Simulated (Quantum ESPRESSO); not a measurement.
# GaSb: band edges, effective masses and transport, part 3 of 6

Wanted: the gap, valleys, effective masses and constant-relaxation-time transport of GaSb.

Quantum ESPRESSO 7.5; DFT PBEsol, scalar-relativistic, plane waves, GBRV ultrasoft pseudopotentials.

So far, gap on the ground-state mesh (eV): step 3 (relaxing the structure) 0.0631. The relaxed cell has a = 6.095 Å (conventional setting).

## 4. Ground state

The self-consistent density of the unstrained cell, on which its band runs build.

Contents of scf.in:

```
&CONTROL
  calculation = 'scf'
  prefix      = 'x'
  outdir      = './tmp'
  pseudo_dir  = './pseudo'
  tprnfor     = .true.
  tstress     = .true.
/
&SYSTEM
  ibrav       = 0
  nat         = 2
  ntyp        = 2
  ecutwfc     = 45.0
  ecutrho     = 270.0
  occupations = 'smearing'
  smearing    = 'mv'
  degauss     = 0.02
/
&ELECTRONS
  conv_thr         = 1.0d-12
  mixing_beta      = 0.7
  electron_maxstep = 100
/
ATOMIC_SPECIES
 Ga     69.7230  Ga.upf
 Sb    121.7600  Sb.upf
CELL_PARAMETERS angstrom
     0.000000000    3.047398118    3.047398118
     3.047398118    0.000000000    3.047398118
     3.047398118    3.047398118    0.000000000
ATOMIC_POSITIONS crystal
 Ga     0.000000000   0.000000000   0.000000000
 Sb     0.250000000   0.250000000   0.250000000
K_POINTS automatic
 10 10 10 0 0 0
```

Command:

```
OMP_NUM_THREADS=1 mpirun -n 8 pw.x -nk 8 -in scf.in > scf.out
```

The log of the run:

```text
[banner, memory and clock lines left out]
Program PWSCF v.7.5

     Message from routine setup:
     using ibrav=0 with symmetry is DISCOURAGED, use correct ibrav instead

     G-vector sticks info

     bravais-lattice index     =            0
     lattice parameter (alat)  =       8.1441  a.u.
     unit-cell volume          =     381.9567 (a.u.)^3
     number of atoms/cell      =            2
     number of atomic types    =            2
     number of electrons       =        34.00
     number of Kohn-Sham states=           21
     kinetic-energy cutoff     =      45.0000  Ry
     charge density cutoff     =     270.0000  Ry
     scf convergence threshold =      1.0E-12
     mixing beta               =       0.7000
     number of iterations used =            8  plain     mixing
     Exchange-correlation= SLA  PW   PSX  PSC
                           (   1   4  10   8   0   0   0)

     celldm(1)=   8.144099  celldm(2)=   0.000000  celldm(3)=   0.000000
     celldm(4)=   0.000000  celldm(5)=   0.000000  celldm(6)=   0.000000

     crystal axes: (cart. coord. in units of alat)
               a(1) = (   0.000000   0.707107   0.707107 )
               a(2) = (   0.707107   0.000000   0.707107 )
               a(3) = (   0.707107   0.707107   0.000000 )

     reciprocal axes: (cart. coord. in units 2 pi/alat)
               b(1) = ( -0.707107  0.707107  0.707107 )
               b(2) = (  0.707107 -0.707107  0.707107 )
               b(3) = (  0.707107  0.707107 -0.707107 )

     PseudoPot. # 1 for Ga read from file:
     ./pseudo/Ga.upf
     Pseudo is Ultrasoft + core correction, Zval = 19.0
     Using radial grid of  871 points,  6 beta functions with:
                l(1) =   0
                l(2) =   0
                l(3) =   1
                l(4) =   1
                l(5) =   2
                l(6) =   2
     Q(r) pseudized with  8 coefficients,  rinner =    1.250   1.250   1.250
                                                       1.250   1.250

     PseudoPot. # 2 for Sb read from file:
     ./pseudo/Sb.upf
     Pseudo is Ultrasoft + core correction, Zval = 15.0
     Using radial grid of  891 points,  6 beta functions with:
                l(1) =   0
                l(2) =   0
                l(3) =   1
                l(4) =   1
                l(5) =   2
                l(6) =   2
     Q(r) pseudized with  8 coefficients,  rinner =    1.350   1.350   1.350
                                                       1.350   1.350

     atomic species   valence    mass     pseudopotential
     Ga               19.00    69.72300     Ga( 1.00)
     Sb               15.00   121.76000     Sb( 1.00)

     24 Sym. Ops. (no inversion) found

   Cartesian axes

     site n.     atom                  positions (alat units)
         1        Ga     tau(   1) = (   0.0000000   0.0000000   0.0000000  )
         2        Sb     tau(   2) = (   0.3535534   0.3535534   0.3535534  )

     number of k points=    47  Marzari-Vanderbilt smearing, width (Ry)=  0.0200
                       cart. coord. in units 2pi/alat
        k(    1) = (   0.0000000   0.0000000   0.0000000), wk =   0.0020000
        k(    2) = (   0.0707107   0.0707107  -0.0707107), wk =   0.0160000
        k(    3) = (   0.1414214   0.1414214  -0.1414214), wk =   0.0160000
        k(    4) = (   0.2121320   0.2121320  -0.2121320), wk =   0.0160000
        k(    5) = (   0.2828427   0.2828427  -0.2828427), wk =   0.0160000
        k(    6) = (  -0.3535534  -0.3535534   0.3535534), wk =   0.0080000
        k(    7) = (   0.1414214  -0.0000000   0.0000000), wk =   0.0120000
        k(    8) = (   0.2121320   0.0707107  -0.0707107), wk =   0.0480000
        k(    9) = (   0.2828427   0.1414214  -0.1414214), wk =   0.0480000
        k(   10) = (   0.3535534   0.2121320  -0.2121320), wk =   0.0480000
        k(   11) = (  -0.2828427  -0.4242641   0.4242641), wk =   0.0480000
        k(   12) = (  -0.2121320  -0.3535534   0.3535534), wk =   0.0480000
        k(   13) = (  -0.1414214  -0.2828427   0.2828427), wk =   0.0480000
        k(   14) = (  -0.0707107  -0.2121320   0.2121320), wk =   0.0480000
        k(   15) = (   0.0000000  -0.1414214   0.1414214), wk =   0.0240000
        k(   16) = (   0.2828427  -0.0000000   0.0000000), wk =   0.0120000
[...]
k(   40) = (   0.0000000  -0.2828427   0.4242641), wk =   0.0480000
        k(   41) = (  -0.1414214  -0.5656854   0.7071068), wk =   0.0480000
        k(   42) = (  -0.0707107  -0.4949747   0.6363961), wk =   0.0960000
        k(   43) = (   0.0000000  -0.4242641   0.5656854), wk =   0.0480000
        k(   44) = (  -0.7071068   0.1414214   0.0000000), wk =   0.0240000
        k(   45) = (  -0.1414214  -0.4242641   0.7071068), wk =   0.0480000
        k(   46) = (  -0.0707107  -0.3535534   0.6363961), wk =   0.0480000
        k(   47) = (  -0.7071068   0.2828427   0.0000000), wk =   0.0240000

     Dense  grid:    28643 G-vectors     FFT dimensions: (  45,  45,  45)

     Smooth grid:    15593 G-vectors     FFT dimensions: (  36,  36,  36)

     Check: negative core charge=   -0.000004

     Initial potential from superposition of free atoms

     starting charge      32.0000, renormalised to      34.0000
     Starting wfcs are   21 randomized atomic wfcs

     per-process dynamical memory:    33.0 Mb

     Self-consistent Calculation

     iteration #  1     ecut=    45.00 Ry     beta= 0.70
     Davidson diagonalization with overlap
     ethr =  1.00E-02,  avg # of iterations =  4.5
     Minimization algorithm failed to find Fermi energy: reverting to bisection
     Possible cause: smearing is larger than the electronic band-gap.

     total energy              =    -575.58362479 Ry
     estimated scf accuracy    <      32.21148258 Ry

     iteration #  2     ecut=    45.00 Ry     beta= 0.70
     Davidson diagonalization with overlap
     ethr =  1.00E-02,  avg # of iterations =  3.0

     total energy              =    -597.55293079 Ry
     estimated scf accuracy    <      38.84227031 Ry

     iteration #  3     ecut=    45.00 Ry     beta= 0.70
     Davidson diagonalization with overlap
     ethr =  1.00E-02,  avg # of iterations =  2.1

     total energy              =    -600.25760311 Ry
     estimated scf accuracy    <       4.64645566 Ry

     iteration #  4     ecut=    45.00 Ry     beta= 0.70
     Davidson diagonalization with overlap
     ethr =  1.00E-02,  avg # of iterations =  1.0

     total energy              =    -599.41183568 Ry
     estimated scf accuracy    <       1.89223832 Ry

     iteration #  5     ecut=    45.00 Ry     beta= 0.70
[...]
-6.7047  -6.7047  -6.7047  -6.6522  -6.6522  -3.3197   8.2664   8.2664
     8.2664   8.3295  11.0448  11.0448  11.0448

          k = 0.0707 0.0707-0.0707 (  1952 PWs)   bands (ev):

   -86.1326 -86.1324 -86.1324 -20.4749 -20.4746 -20.4746 -20.4544 -20.4544
    -6.7077  -6.7034  -6.7034  -6.6524  -6.6524  -3.2152   6.6737   8.0913
     8.0913   9.2580  11.2849  11.2849  11.4316

          k = 0.1414 0.1414-0.1414 (  1943 PWs)   bands (ev):

   -86.1324 -86.1324 -86.1324 -20.4747 -20.4738 -20.4738 -20.4542 -20.4542
    -6.7156  -6.7001  -6.7001  -6.6528  -6.6528  -2.9107   4.9919   7.7324
     7.7324   9.2025  11.7435  11.7435  12.6970

          k = 0.2121 0.2121-0.2121 (  1949 PWs)   bands (ev):

   -86.1325 -86.1324 -86.1324 -20.4746 -20.4730 -20.4730 -20.4539 -20.4539
    -6.7251  -6.6963  -6.6963  -6.6529  -6.6529  -2.4437   3.4766   7.3961
     7.3961   8.9199  12.0110  12.0110  14.2553

          k = 0.2828 0.2828-0.2828 (  1937 PWs)   bands (ev):

   -86.1323 -86.1323 -86.1323 -20.4744 -20.4723 -20.4723 -20.4536 -20.4536
    -6.7327  -6.6937  -6.6937  -6.6526  -6.6526  -1.9267   2.3113   7.1732
     7.1732   8.7149  12.0310  12.0310  14.7323

          k =-0.3536-0.3536 0.3536 (  1946 PWs)   bands (ev):

   -86.1325 -86.1323 -86.1323 -20.4744 -20.4721 -20.4721 -20.4535 -20.4535
    -6.7355  -6.6927  -6.6927  -6.6524  -6.6524  -1.6615   1.8273   7.0962
     7.0962   8.6436  12.0071  12.0071  14.6261

          k = 0.1414-0.0000 0.0000 (  1941 PWs)   bands (ev):

   -86.1324 -86.1324 -86.1324 -20.4752 -20.4743 -20.4743 -20.4546 -20.4541
    -6.7102  -6.7021  -6.7021  -6.6531  -6.6519  -3.1801   6.6170   7.7778
     7.7778   9.7938  10.7248  11.7120  11.7120

          k = 0.2121 0.0707-0.0707 (  1949 PWs)   bands (ev):

   -86.1325 -86.1325 -86.1323 -20.4753 -20.4736 -20.4735 -20.4547 -20.4538
    -6.7168  -6.6994  -6.6988  -6.6541  -6.6518  -2.9412   5.3532   7.3773
     7.4113   9.9975  10.8812  12.2959  12.5517

          k = 0.2828 0.1414-0.1414 (  1944 PWs)   bands (ev):

[...]
7.0594   9.8238  11.3828  12.6342  13.2910

          k = 0.3536 0.2121-0.2121 (  1951 PWs)   bands (ev):

[...]
6.8926   9.5943  11.6780  12.5973  14.1735

          k =-0.2828-0.4243 0.4243 (  1950 PWs)   bands (ev):

[...]
6.8977   9.4617  11.7838  12.4146  14.9820

          k =-0.2121-0.3536 0.3536 (  1947 PWs)   bands (ev):

[...]
7.0696   9.4618  11.9350  12.2482  15.0672

          k =-0.1414-0.2828 0.2828 (  1948 PWs)   bands (ev):

[...]
7.3804   9.5888  12.0688  12.1130  14.1984

          k =-0.0707-0.2121 0.2121 (  1944 PWs)   bands (ev):

[...]
7.7653   9.7804  11.7315  11.9326  13.1887

          k = 0.0000-0.1414 0.1414 (  1949 PWs)   bands (ev):

[...]
8.0792   9.7412  11.3320  11.3680  12.4146

          k = 0.2828-0.0000 0.0000 (  1980 PWs)   bands (ev):

[...]
6.9488   9.7279  11.0750  13.0635  13.0635

          k = 0.3536 0.0707-0.0707 (  1956 PWs)   bands (ev):

[...]
k = 0.4243 0.1414-0.1414 (  1960 PWs)   bands (ev):

[...]
k =-0.2121-0.4950 0.4950 (  1946 PWs)   bands (ev):

[...]
k =-0.1414-0.4243 0.4243 (  1966 PWs)   bands (ev):

[...]
k =-0.0707-0.3536 0.3536 (  1943 PWs)   bands (ev):

[...]
k = 0.0000-0.2828 0.2828 (  1947 PWs)   bands (ev):

[...]
k = 0.4243 0.0000-0.0000 (  1960 PWs)   bands (ev):

[...]
k = 0.4950 0.0707-0.0707 (  1945 PWs)   bands (ev):

[...]
k =-0.1414-0.5657 0.5657 (  1952 PWs)   bands (ev):

[...]
k =-0.0707-0.4950 0.4950 (  1936 PWs)   bands (ev):

[...]
k =-0.0000-0.4243 0.4243 (  1949 PWs)   bands (ev):

[...]
k = 0.5657-0.0000 0.0000 (  1968 PWs)   bands (ev):

[...]
k =-0.0707-0.6364 0.6364 (  1953 PWs)   bands (ev):

[...]
k = 0.0000-0.5657 0.5657 (  1930 PWs)   bands (ev):

[...]
k =-0.7071 0.0000 0.0000 (  1964 PWs)   bands (ev):

[...]
k = 0.2828 0.1414 0.0000 (  1951 PWs)   bands (ev):

[...]
k = 0.3536 0.2121-0.0707 (  1945 PWs)   bands (ev):

[...]
k =-0.2828-0.4243 0.5657 (  1943 PWs)   bands (ev):

[...]
k =-0.2121-0.3536 0.4950 (  1950 PWs)   bands (ev):

[...]
k = 0.4243 0.1414-0.0000 (  1950 PWs)   bands (ev):

[...]
k =-0.2121-0.4950 0.6364 (  1944 PWs)   bands (ev):

[...]
k =-0.1414-0.4243 0.5657 (  1940 PWs)   bands (ev):

[...]
k =-0.0707-0.3536 0.4950 (  1946 PWs)   bands (ev):

[...]
k = 0.0000-0.2828 0.4243 (  1954 PWs)   bands (ev):

[...]
6.6418  10.7751  11.8732  12.6161  14.2014

          k =-0.1414-0.5657 0.7071 (  1949 PWs)   bands (ev):

[...]
5.7059   9.8094  10.3953  14.4041  16.0279

          k =-0.0707-0.4950 0.6364 (  1938 PWs)   bands (ev):

[...]
5.6286  10.1291  11.3916  14.0347  15.3877

          k = 0.0000-0.4243 0.5657 (  1937 PWs)   bands (ev):

[...]
5.8587  10.3608  12.9568  13.7019  13.9062

          k =-0.7071 0.1414 0.0000 (  1948 PWs)   bands (ev):

   -86.1325 -86.1325 -86.1322 -20.4774 -20.4695 -20.4686 -20.4558 -20.4515
    -6.7520  -6.6796  -6.6783  -6.6636  -6.6502  -0.8076   1.4469   5.3287
     5.4195   9.8135  10.0691  15.7910  15.8506

          k =-0.1414-0.4243 0.7071 (  1944 PWs)   bands (ev):

   -86.1324 -86.1324 -86.1323 -20.4750 -20.4719 -20.4693 -20.4549 -20.4524
    -6.7454  -6.6859  -6.6820  -6.6587  -6.6523  -1.1087   1.8838   4.8091
     5.6716  11.3196  11.7879  12.4608  15.1253

          k =-0.0707-0.3536 0.6364 (  1938 PWs)   bands (ev):

   -86.1323 -86.1323 -86.1323 -20.4743 -20.4725 -20.4689 -20.4548 -20.4525
    -6.7464  -6.6857  -6.6811  -6.6581  -6.6531  -0.9015   1.6533   4.6850
     5.4703  11.5083  12.1411  13.1586  13.6337

          k =-0.7071 0.2828 0.0000 (  1934 PWs)   bands (ev):

   -86.1324 -86.1322 -86.1322 -20.4751 -20.4717 -20.4686 -20.4551 -20.4522
    -6.7483  -6.6841  -6.6798  -6.6595  -6.6525  -0.7815   1.5268   4.9104
     5.1158  11.3706  11.6278  13.6686  13.6698

     the Fermi energy is     8.3129 ev

!    total energy              =    -599.61183561 Ry
     estimated scf accuracy    <          1.3E-15 Ry
     smearing contrib. (-TS)   =       0.00021626 Ry
     internal energy E=F+TS    =    -599.61205187 Ry

     The total energy is F=E-TS. E is the sum of the following terms:
     one-electron contribution =    -496.38345503 Ry
     hartree contribution      =     261.31136434 Ry
     xc contribution           =     -91.57847996 Ry
     ewald contribution        =    -272.96148122 Ry

     convergence has been achieved in  16 iterations

     Forces acting on atoms (cartesian axes, Ry/au):

     atom    1 type  1   force =     0.00000000    0.00000000   -0.00000000
     atom    2 type  2   force =     0.00000000   -0.00000000   -0.00000000

     Total force =     0.000000     Total SCF correction =     0.000000

     Computing stress (Cartesian axis) and pressure

          total   stress  (Ry/bohr**3)                   (kbar)     P=       -0.03
  -0.00000017   0.00000000   0.00000000           -0.03        0.00        0.00
   0.00000000  -0.00000017   0.00000000            0.00       -0.03        0.00
   0.00000000   0.00000000  -0.00000017            0.00        0.00       -0.03

     XML data file, charge density, pseudopotentials, collected wavefunctions
```

The job ended after 10 s (8 MPI ranks of Arm Neoverse V1, shared host; peak memory 0.08 GiB; 79 s of CPU time).

Numbers from this step:

| Property | Result |
| --- | --- |
| pressure | -0.003000 GPa |

The run ends at a pressure of 0.00 GPa.

[end of part 3 of 6]

[Launcher and loader lines and one remark on files are left out of these logs.]

[Logs are printed without paths, hosts, clocks, repeated set-up lines and the standing remarks that a program may print on its own settings, such as how far it seeks lower states.]

[Hosts, paths, dates, database ids (printed as entryN), source tags and the programs' standing remarks are cut or masked in the printed files.]
